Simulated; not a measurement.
# NiO in the rock-salt structure: trends of the computed U

Linear response gives U from how a shell's filling answers a small shift of its potential. The runs below do this for NiO in the rock-salt structure.

Main program and level: unnamed code; functionals named at each step; plane waves, U on orthogonalised atomic orbitals unless named otherwise, collinear spin, no spin–orbit coupling.

## Step 1: Set-up

It takes space group Fm-3m (No. 225, cubic). Conventional cell: a = 4.146 Å, b = 4.146 Å, c = 4.146 Å, α = 90.00°, β = 90.00°, γ = 90.00°. Nearest to Ni lie 6 O at 2.07 Å. O has 6 Ni at 2.07 Å nearest. rocksalt prototype, lattice guessed from radii. Farther neighbours and most contacts between anions are not listed.

This cell was built for the study (rocksalt prototype, lattice guessed from radii), not taken from an experiment; the compound need not form in this structure.

The parent cell was relaxed beforehand under LDA with U = 6 eV on Ni d, ortho-atomic projectors, from parallel moments.

## Step 2: Choosing the state

The response depends on the magnetic state, so a state is chosen first, with a typed U.

3 starts were run under PBEsol with U = 5.88 eV on Ni d, ortho-atomic projectors; the lowest per atom is taken, and its run is shown. Energies are taken at zero occupation width.

The input, input.yaml:

```yaml
crystal:
  lattice:
    - [0.0, 2.072863758, 2.072863758]
    - [2.072863758, 0.0, 2.072863758]
    - [4.145727516, 4.145727516, 0.0]
  atoms:
    - { symbol: Ni, position: [0.0, 0.0, 0.0], spin: 2.0 }
    - { symbol: Ni, position: [0.0, 0.0, 0.5], spin: -2.0 }
    - { symbol: O, position: [0.5, 0.5, 0.25] }
    - { symbol: O, position: [0.5, 0.5, 0.75] }
magnetization:
  spin_polarized: true
kpoints:
  mp_grid: { grid: [12, 12, 6] }
hamiltonian:
  xc: pbesol
  hubbard:
    sites: [{ species: Ni, l: d, u_eff: 5.88 }]
    projectors: ortho-atomic
scf:
  occupations: { method: fermi_dirac, width: 0.05 }
output:
  eigenvalues: true
  write_density: true
  write_potential: true
  elf: true
  volumetric_format: npy
```

The run is started by

```console
$ dft run input.yaml --threads 4 --pin off --max-ram 8192MiB --backend cpu --events-out ev --progress --plain --runs-dir out
```

Numbers of over 12 decimals in the logs are rounded to 6 here.

The program printed:

```text
Engine: dft, aarch64-unknown-linux-gnu
Pseudopotentials: kind: paw
Pseudopotential: Ni, paw, valence charge 18, recommended cutoff 420 eV (normal), Ni.paw
Pseudopotential: O, paw, valence charge 6, recommended cutoff 420 eV (normal), O.paw
Functional definition: PBEsol
  exchange = pbesol_x
  correlation = pbesol_c
Crystal: 4 atoms, lattice volume = 35.626 Å³
Basis set: ecut = 420 eV, 675 PW (Γ)
Bands: 32, of which v1, the nominal top of the filled ones, is band 24 counted from 1 (23 counted from 0)
Symmetry: 12 space group operations
Space group: R-3m (ITA 166), of the structure as read, at distance tolerance 3.3e-5 Å
Magnetic group: BNS 166.102 (UNI 1332), of the structure as read, at distance tolerance 3.3e-5 Å
k-points: 98 of 864
Non-local potential: Ni, projectors of the file, l = 0: 3, l = 1: 2, l = 2: 3, l = 3: 1
Non-local potential: O, projectors of the file, l = 0: 2, l = 1: 2, l = 2: 1
PAW form: soft (Blöchl's): semilocal exchange-correlation on the pseudo side does not see the compensation charge
PAW frozen core: Ni, regenerated for the run's functional, and the local potential with it (the file was generated under x = pbe(κ = 0.804, μ = 0.219515), c = pbe(β = 0.066725))
PAW frozen core: O, regenerated for the run's functional, and the local potential with it (the file was generated under x = pbe(κ = 0.804, μ = 0.219515), c = pbe(β = 0.066725))
PAW one-centre angular grid: Ni, 590 points (default); XC on 64 Gauss nodes
PAW one-centre angular grid: O, 110 points (default); XC on 64 Gauss nodes
[...]
Magnetization: 0.0000 μB (24.0000 up, 24.0000 down)
Absolute magnetization: 3.5277 μB (∫|ρ↑−ρ↓|, with the PAW one-centre terms)
Spin contamination: 1.8908 ħ² per cell (⟨S²⟩ above its minimum at these occupations)
Per-site moments (μB) at R_I (Å): [(1.630189, 0.855056), (-1.630189, 0.855056300175), (-7.942754059325816e-18, 0.855056300175), (2.872428134376545e-17, 0.855056)]
Free energy (F): -12726.578693 eV
Harris-Foulkes:  -12726.578693 eV  (|F-HF|=1.77e-9)
Internal energy: -12726.578693 eV  (E = F + TS)
E sigma→0 (E₀):  -12726.578693 eV
Fermi energy:    14.906865 eV
--- Per-component energies (eV) ---
  E_band       = -691.682198
  E_kinetic    = 901.825316
  E_local      = -7900.526383  (includes V_loc(G=0)·N_el)
  E_nonlocal   = 1383.734693
  E_hartree    = 3244.651443
  E_xc         = -309.998535
  E_vxc        = -399.581966  (∫ρ·V_xc dr)
  E_hubbard    = 1.928821  (on-site DFT+U / exact-exchange correction)
  E_vhub       = -45.171763  (the Hubbard potential's part of the band-sum identity)
  E_paw        = -3498.123567  (= ΣΔE_a)
  E_vpaw       = -1121.274110  (= ΣTr[D̂ρ^β])
  E_aug_tail   = 0.006206  (compensation charges beyond the density's cutoff)
  E_ewald      = -6550.541841
  E_core_change = 0.465154  (= ΣΔE_core)
  E_smearing   = -0.000000  (= −TS)
  E_closure    = 0.000000  (closes the sum)
  Σ components = -12726.578693   (vs F -12726.578693, Δ=0.00e0)
--- Band table (eV; the first three rows and the last of 196) ---
  k-point 0 ↑: bands = [... 20 lower, 12.2322, 12.2374, 12.4687, 12.4687, 16.5376, 17.3000, 17.3000, 20.3207, ... 4 higher]
  k-point 1 ↑: bands = [... 20 lower, 11.9495, 11.9495, 12.8303, 12.8303, 17.0739, 17.2385, 17.2385, 20.3226, ... 4 higher]
  k-point 2 ↑: bands = [... 20 lower, 11.7215, 11.7215, 13.2202, 13.2202, 17.1102, 17.1102, 18.1960, 20.0848, ... 4 higher]
  k-point 97 ↓: bands = [... 20 lower, 11.3345, 11.5013, 12.1801, 12.4713, 17.0612, 17.2246, 23.6472, 23.8050, ... 4 higher]
Occupation matrices written to <dir>
[key lines of the parts left out:]
SCF converged after 15 iterations
```

Wall time 6.2 s (4 threads of Arm Neoverse V2, shared host); peak memory 1.1 GiB; 23 s of CPU time.

| start | atoms | final state | energy (meV an atom) |
| --- | --- | --- | --- |
| parallel + | 2 | ferromagnetic | 63.2 |
| compensated q=(0,0,1/2) +− | 4 | antiferromagnetic | 0.0 |
| compensated q=(0,1/2,1/2) +− | 4 | antiferromagnetic | 70.2 |

Spin moment in the sphere by atom:

```
atom  spin moment in the sphere (μB)
 Ni1                            1.63
 Ni2                           -1.63
  O3                            0.00
  O4                            0.00
```

Spin density of the compensated q=(0,0,1/2) +− start:

Spin density in the ac plane at fractional y = 0.000, with atoms of Ni within 0.2 Å of it.

Ten even steps from '0' (-6.9 e/Å³) to '9' (6.9 e/Å³):
```
886555544455556
666555544445555
555555544444555
555555544444455
555555544444445
555555544555444
544444445555554
454444445555555
455544455444444
445555555444444
444555555444444
444455555444444
344445555444433
134444555444431
013444555544431
113444455544443
333444455554444
444444455555444
444444455555544
444444455555554
444444455444555
455555554444445
545555554444444
544455544555555
554444444555555
555444444555555
555544444555555
655554444555566
865555444555568
986555444455568
```
Columns run along a (2.9 Å), rows up along c (5.9 Å). Atoms in or near the plane, at fractional coordinates: Ni at (0.00, 0.00), Ni at (0.00, 0.50).

## Step 3: PBE, q-mesh 3×3×3, isotropic strain to volume × 1.04

A change of volume alters both the overlap and the screening, so U need not stay put.

The cell differs from that of the last finished run.

The input, input.yaml:

```yaml
crystal:
  lattice:
    - [0.0, 2.1001414093, 2.1001414093]
    - [2.1001414093, 0.0, 2.1001414093]
    - [4.2002828185, 4.2002828185, 0.0]
  atoms:
    - { symbol: Ni, position: [0.0, 0.0, 0.0], spin: 1.8 }
    - { symbol: Ni, position: [0.0, 0.0, 0.5], spin: -1.8 }
    - { symbol: O, position: [0.5, 0.5, 0.25] }
    - { symbol: O, position: [0.5, 0.5, 0.75] }
magnetization:
  spin_polarized: true
kpoints:
  mp_grid: { grid: [9, 9, 9] }
hamiltonian:
  xc: pbe
  hubbard:
    sites: [{ species: Ni, l: d, u_eff: linear-response }]
    projectors: ortho-atomic
    lr: { qmesh: [3, 3, 3] }
scf:
  occupations: { method: fermi_dirac, width: 0.05 }
output:
  eigenvalues: true
```

The program printed:

```text
[...]
davidson cushion auto → off  (block headroom 7 ≥ Hubbard manifold empty extent 2; pin scf.eigensolver.cushion to override)
LR-U cycle 1: input U_eff = [0.000, 0.000] eV
Crystal: 4 atoms, lattice volume = 37.051 Å³
Basis set: ecut = 420 eV, 707 PW (Γ)
Bands: 31, of which v1, the nominal top of the filled ones, is band 24 counted from 1 (23 counted from 0)
Symmetry: 12 space group operations
[...]
k-points: 85 of 729
[...]
Starting moments: Σ|m| = 3.6 μB on 2 of 4 sites
[...]
SCF iter   1: F=—  HF=-12817.928256 eV  |F-HF|=—  |Δ(HF+E_count)|=         —  Δρ=2.64e-1 (↑2.64e-1 ↓2.64e-1)  dr2=5.53e1  dr2_m=7.31e0  M=0.000 μB ∫|m|=0.844 μB  β_m=0.30  ethr=1.00e-1  ⟨swp⟩=5.6  Hψ=7203  notcnv=0
[...]
SCF iter  17: F=-12811.879647 eV  HF=-12811.879647 eV  |F-HF|=0.00e0  |Δ(HF+E_count)|=  9.09e-12  Δρ=5.69e-8 (↑5.69e-8 ↓5.69e-8)  dr2=3.49e-12  dr2_m=3.05e-13  M=0.000 μB ∫|m|=3.034 μB  ethr=1.20e-12 (applied; sched 1.00e-12)  ⟨swp⟩=3.0  Hψ=4874  notcnv=0
SCF 1 converged in 17 iterations: F = -12811.879647 eV  dr2 = 3.49e-12
[...]
LR-U reference ψ shed before the perturbed-orbit SCFs — 0.06 GiB of wavefunction and exchange-operator storage released
NSCF: frozen V_eff on 85 k-points
[...]
DFPT response loops at q = (0, 0.333333, 0) (fractional): preconditioner auto → Kerker (q_TF=auto, 2.849 Å⁻¹) (partly filled bands, converged f_vac=0.000); β = 1.00, the filter's whole step (`scf.mixing.beta` (0.30) is not read by the response loops under this deck's `scf.mixing.preconditioner`; to damp them name `kerker` or `kerker_dos`, under which they read `scf.mixing.beta`, and type it under 1.00, their step now; both keys bind the ground state too); Broyden in place of MSR1
[...]
LR-U cycle 1: largest |computed − input| of the U and V asked for = 6.6124 eV
LR-U result after 1 cycle(s), on the 3×3×3 q mesh at shift [0, 0, 0]:
  orbit [0]: n₀ = 8.4857, χ₀ = -0.2751 eV⁻¹, χ = -0.0971 eV⁻¹, U = 6.612 eV, projected Ū = 6.612 eV over the magnetic orbit of site 0 (written back: yes)
[...]
q = [0.0000, 0.0000, 0.0000], weight 0.0370: sites [0] shifted on 85 pairs of k-points with 31 bands, 9 passes, the loops' stops and last bands leave some 2.1e-5 eV⁻¹ in χ
[...]
SCF 2 converged in 15 iterations: F = -12809.384282 eV  dr2 = 1.10e-9
Symmetry: 4 space group operations
k-points: 205 of 729
[...]
SCF converged after 15 iterations
Magnetization: 0.0000 μB (24.0000 up, 24.0000 down)
Absolute magnetization: 3.6166 μB (∫|ρ↑−ρ↓|, with the PAW one-centre terms)
[...]
Per-site moments (μB) at R_I (Å): [(1.682027, 0.866308), (-1.682027, 0.866308), (3.409307979331835e-18, 0.866308), (1.5953911845079092e-17, 0.866308)]
Free energy (F): -12809.384282 eV
[...]
Internal energy: -12809.384282 eV  (E = F + TS)
E sigma→0 (E₀):  -12809.384282 eV
Fermi energy:    14.288069 eV
[...]
--- Band table (eV; the first three rows and the last of 170) ---
  k-point 0 ↑: bands = [... 20 lower, 11.8199, 11.8233, 11.9573, 11.9573, 15.7384, 16.9955, 16.9955, 19.7243, ... 3 higher]
  k-point 1 ↑: bands = [... 20 lower, 11.6349, 11.6349, 12.1635, 12.1635, 15.9987, 16.9738, 16.9738, 19.7130, ... 3 higher]
  k-point 2 ↑: bands = [... 20 lower, 11.4400, 11.4400, 12.4128, 12.4128, 16.6302, 16.9177, 16.9177, 19.6257, ... 3 higher]
  k-point 84 ↓: bands = [... 20 lower, 10.3995, 10.6636, 11.4816, 11.7967, 16.8216, 16.9757, 22.7784, 23.0482, ... 3 higher]
Occupation matrices written to <dir>
```

Wall time 3.6 min (4 threads); peak memory 1.5 GiB.

The response of each shell:

```
site  electrons  χ₀ (1/eV)  χ (1/eV)  U (eV)
 Ni1      8.486    -0.2751  -0.09713    6.61
 Ni2      8.486    -0.2751  -0.09713    6.61
```

For Ni1 the on-site elements alone give 1/χ₀ − 1/χ = 6.66 eV, the inverses of the full matrices 6.60 eV, and the program reports 6.61 eV, after an interpolation towards a dense mesh that it makes on unshifted meshes and on single cells of several shells. The state, moments and gap printed next belong to the closing SCF at this U.

Read from the output:

```
magnetization  : 0 μB
final state    : antiferromagnetic
largest moment : 1.682 μB
```

U on Ni is 6.61 eV.

## Step 4: PBE, q-mesh 3×3×3, from U = 6 eV

The response is now measured on a state that already has a U. Where the value that comes out equals the one put in, U is self-consistent.

input.yaml, the sections that differ from step 3:

```yaml
crystal:
  lattice:
    - [0.0, 2.072863758, 2.072863758]
    - [2.072863758, 0.0, 2.072863758]
    - [4.145727516, 4.145727516, 0.0]
  atoms:
    - { symbol: Ni, position: [0.0, 0.0, 0.0], spin: 1.8 }
    - { symbol: Ni, position: [0.0, 0.0, 0.5], spin: -1.8 }
    - { symbol: O, position: [0.5, 0.5, 0.25] }
    - { symbol: O, position: [0.5, 0.5, 0.75] }
hamiltonian:
  xc: pbe
  hubbard:
    sites: [{ species: Ni, l: d, u_eff: linear-response, starting_u: 6.0 }]
    projectors: ortho-atomic
    lr: { qmesh: [3, 3, 3] }
# magnetization, kpoints, scf, output: as in step 3
```

The program printed:

```text
[...]
LR-U cycle 1: input U_eff = [6.000, 6.000] eV
Crystal: 4 atoms, lattice volume = 35.626 Å³
Basis set: ecut = 420 eV, 675 PW (Γ)
Bands: 31, of which v1, the nominal top of the filled ones, is band 24 counted from 1 (23 counted from 0)
Symmetry: 12 space group operations
[...]
k-points: 85 of 729
[...]
Starting moments: Σ|m| = 3.6 μB on 2 of 4 sites
[...]
SCF iter   1: F=—  HF=-12811.981171 eV  |F-HF|=—  |Δ(HF+E_count)|=         —  Δρ=2.74e-1 (↑2.74e-1 ↓2.74e-1)  dr2=6.00e1  dr2_m=6.68e0  M=0.000 μB ∫|m|=0.979 μB  β_m=0.30  ethr=1.00e-1  ⟨swp⟩=5.6  Hψ=7150  notcnv=0
[...]
SCF iter  19: F=-12809.457097 eV  HF=-12809.457097 eV  |F-HF|=1.82e-12  |Δ(HF+E_count)|=  3.64e-12  Δρ=4.21e-8 (↑4.21e-8 ↓4.21e-8)  dr2=1.37e-12  dr2_m=6.81e-14  M=0.000 μB ∫|m|=3.569 μB  ethr=1.10e-12 (applied; sched 1.00e-12)  ⟨swp⟩=2.0  Hψ=4675  notcnv=0
SCF 1 converged in 19 iterations: F = -12809.457097 eV  dr2 = 1.37e-12
[...]
LR-U cycle 1: largest |computed − input| of the U and V asked for = 0.5706 eV
LR-U result after 1 cycle(s), on the 3×3×3 q mesh at shift [0, 0, 0]:
[...]
SCF 2 converged in 15 iterations: F = -12809.637467 eV  dr2 = 1.55e-9
Symmetry: 4 space group operations
k-points: 205 of 729
[...]
SCF converged after 15 iterations
Magnetization: 0.0000 μB (24.0000 up, 24.0000 down)
Absolute magnetization: 3.5370 μB (∫|ρ↑−ρ↓|, with the PAW one-centre terms)
[...]
Per-site moments (μB) at R_I (Å): [(1.632745, 0.855056), (-1.632745, 0.855056300175), (7.427859414399453e-18, 0.855056300175), (1.3803471746479149e-17, 0.855056)]
Free energy (F): -12809.637467 eV
[...]
Internal energy: -12809.637467 eV  (E = F + TS)
E sigma→0 (E₀):  -12809.637467 eV
Fermi energy:    15.100835 eV
[...]
--- Band table (eV; the first three rows and the last of 170) ---
  k-point 0 ↑: bands = [... 20 lower, 12.3942, 12.3990, 12.6645, 12.6645, 16.7750, 17.5079, 17.5079, 20.6294, ... 3 higher]
  k-point 1 ↑: bands = [... 20 lower, 12.2300, 12.2300, 12.8662, 12.8662, 17.0265, 17.4798, 17.4798, 20.6304, ... 3 higher]
  k-point 2 ↑: bands = [... 20 lower, 12.0372, 12.0372, 13.1550, 13.1550, 17.4072, 17.4072, 17.6483, 20.5761, ... 3 higher]
  k-point 84 ↓: bands = [... 20 lower, 11.5514, 11.7456, 12.3837, 12.6689, 17.2803, 17.4443, 23.9016, 24.1207, ... 3 higher]
Occupation matrices written to <dir>
```

Elapsed: 2.4 min, on 4 threads; peak memory 1.5 GiB; 9.3 min of CPU time.

The response of each shell:

| site | electrons | χ₀ (1/eV) | χ (1/eV) | U (eV) |
| --- | --- | --- | --- | --- |
| Ni1 | 8.320 | -0.09509 | -0.06269 | 5.43 |
| Ni2 | 8.320 | -0.09509 | -0.06269 | 5.43 |

For Ni1 the on-site elements alone give 1/χ₀ − 1/χ = 5.43 eV, the inverses of the full matrices 5.43 eV, and the program reports 5.43 eV. The state, moments and gap printed next belong to the closing SCF at this U.

Read from the output:

```yaml
magnetization: 0 μB
final_state: antiferromagnetic
largest_moment: 1.633 μB
```

U on Ni is 5.43 eV. No earlier run differs from this one in a single respect, so no shift is read off.

## Step 5: PBE, q-mesh 3×3×3, isotropic strain to volume × 0.96

A change of volume alters both the overlap and the screening, so U need not stay put.

The cell differs from that of the last finished run.

input.yaml, the sections that differ from step 4:

```yaml
crystal:
  lattice:
    - [0.0, 2.0448486514, 2.0448486514]
    - [2.0448486514, 0.0, 2.0448486514]
    - [4.0896973027, 4.0896973027, 0.0]
  atoms:
    - { symbol: Ni, position: [0.0, 0.0, 0.0], spin: 1.8 }
    - { symbol: Ni, position: [0.0, 0.0, 0.5], spin: -1.8 }
    - { symbol: O, position: [0.5, 0.5, 0.25] }
    - { symbol: O, position: [0.5, 0.5, 0.75] }
hamiltonian:
  xc: pbe
  hubbard:
    sites: [{ species: Ni, l: d, u_eff: linear-response }]
    projectors: ortho-atomic
    lr: { qmesh: [3, 3, 3] }
# magnetization, kpoints, scf, output: as in step 4
```

The program printed:

```text
[...]
LR-U cycle 1: input U_eff = [0.000, 0.000] eV
Crystal: 4 atoms, lattice volume = 34.201 Å³
Basis set: ecut = 420 eV, 663 PW (Γ)
Bands: 31, of which v1, the nominal top of the filled ones, is band 24 counted from 1 (23 counted from 0)
Symmetry: 12 space group operations
[...]
k-points: 85 of 729
[...]
Starting moments: Σ|m| = 3.6 μB on 2 of 4 sites
[...]
k-point 1 ↑: bands = [... 20 lower, 13.0282, 13.0282, 13.6695, 13.6695, 18.2013, 18.8135, 18.8135, 21.6435, ... 3 higher]
  k-point 2 ↑: bands = [... 20 lower, 12.8143, 12.8143, 13.9587, 13.9587, 18.7428, 18.7428, 18.8250, 21.6376, ... 3 higher]
  k-point 84 ↓: bands = [... 20 lower, 11.9493, 12.1906, 13.0538, 13.3861, 18.6455, 18.8193, 25.0741, 25.2595, ... 3 higher]
Occupation matrices written to <dir>
[key lines of the parts left out:]
SCF converged after 15 iterations
Magnetization: 0.0000 μB (24.0000 up, 24.0000 down)
Free energy (F): -12808.986299 eV
Fermi energy:    16.161919 eV
```

The job ended after 3.3 min (4 threads; peak memory 1.4 GiB).

Bare and screened response, and U:

```
site  electrons  χ₀ (1/eV)  χ (1/eV)  U (eV)
 Ni1      8.505    -0.2776  -0.09478    6.89
 Ni2      8.505    -0.2776  -0.09478    6.89
```

For Ni1 the on-site elements alone give 1/χ₀ − 1/χ = 6.95 eV, the inverses of the full matrices 6.87 eV, and the program reports 6.89 eV, after an interpolation towards a dense mesh that it makes on unshifted meshes and on single cells of several shells. The state, moments and gap printed next belong to the closing SCF at this U.

This step gave:

```
magnetization  : 0 μB
final state    : antiferromagnetic
largest moment : 1.659 μB
```

U on Ni is 6.89 eV here against 6.61 eV (+4 %) in the run that differs in the volume alone (PBE, q-mesh 3×3×3, isotropic strain to volume × 1.04), at 0.89 times its CPU time.

## Step 6: LDA, q-mesh 3×3×3

U mends what the functional lacks, so it depends on the functional.

input.yaml, the sections that differ from step 5:

```yaml
crystal:
  lattice:
    - [0.0, 2.072863758, 2.072863758]
    - [2.072863758, 0.0, 2.072863758]
    - [4.145727516, 4.145727516, 0.0]
  atoms:
    - { symbol: Ni, position: [0.0, 0.0, 0.0], spin: 1.8 }
    - { symbol: Ni, position: [0.0, 0.0, 0.5], spin: -1.8 }
    - { symbol: O, position: [0.5, 0.5, 0.25] }
    - { symbol: O, position: [0.5, 0.5, 0.75] }
hamiltonian:
  xc: lda
  hubbard:
    sites: [{ species: Ni, l: d, u_eff: linear-response }]
    projectors: ortho-atomic
    lr: { qmesh: [3, 3, 3] }
# magnetization, kpoints, scf, output: as in step 5
```

The program printed:

```text
[...]
LR-U cycle 1: input U_eff = [0.000, 0.000] eV
Crystal: 4 atoms, lattice volume = 35.626 Å³
Basis set: ecut = 420 eV, 675 PW (Γ)
Bands: 31, of which v1, the nominal top of the filled ones, is band 24 counted from 1 (23 counted from 0)
Symmetry: 12 space group operations
[...]
k-points: 85 of 729
[...]
Starting moments: Σ|m| = 3.6 μB on 2 of 4 sites
[...]
k-point 1 ↑: bands = [... 20 lower, 11.8127, 11.8375, 12.3909, 12.3909, 16.6128, 17.1259, 17.1259, 20.1205, ... 3 higher]
  k-point 2 ↑: bands = [... 20 lower, 11.5975, 11.5975, 12.6734, 12.6734, 17.0584, 17.0584, 17.2309, 20.0810, ... 3 higher]
  k-point 84 ↓: bands = [... 20 lower, 10.5629, 10.8523, 11.7418, 12.0790, 16.9286, 17.0992, 23.2956, 23.5208, ... 3 higher]
Occupation matrices written to <dir>
[key lines of the parts left out:]
SCF converged after 18 iterations
Magnetization: 0.0000 μB (24.0000 up, 24.0000 down)
Free energy (F): -12651.184050 eV
Fermi energy:    14.680851 eV
```

Elapsed: 3.5 min, on 4 threads; peak memory 1.5 GiB.

Site by site:

```csv
site,electrons,χ₀ (1/eV),χ (1/eV),U (eV)
Ni1,8.549,-0.4323,-0.1002,7.62
Ni2,8.549,-0.4323,-0.1002,7.62
```

For Ni1 the on-site elements alone give 1/χ₀ − 1/χ = 7.66 eV, the inverses of the full matrices 7.59 eV, and the program reports 7.62 eV, after an interpolation towards a dense mesh that it makes on unshifted meshes and on single cells of several shells. The state, moments and gap printed next belong to the closing SCF at this U.

Read from the output:

- magnetization: 0 μB
- final state: antiferromagnetic
- largest moment: 1.649 μB

U on Ni is 7.62 eV. No earlier run differs from this one in a single respect, so no shift is read off.

[end of part 1 of 3]

[Logs and program files are shortened in this print: banners, set-up blocks, solver, clock and traceback lines can be left out without a mark of their own.]

[Logs are printed without paths, hosts, clocks, repeated set-up lines and the standing remarks that a program may print on its own settings, such as how far it seeks lower states.]

[Hosts, paths, dates, database ids (printed as entryN), source tags and the programs' standing remarks are cut or masked in the printed files.]

[Where a cell is said to come from a database of computed structures, the database is the Materials Project.]
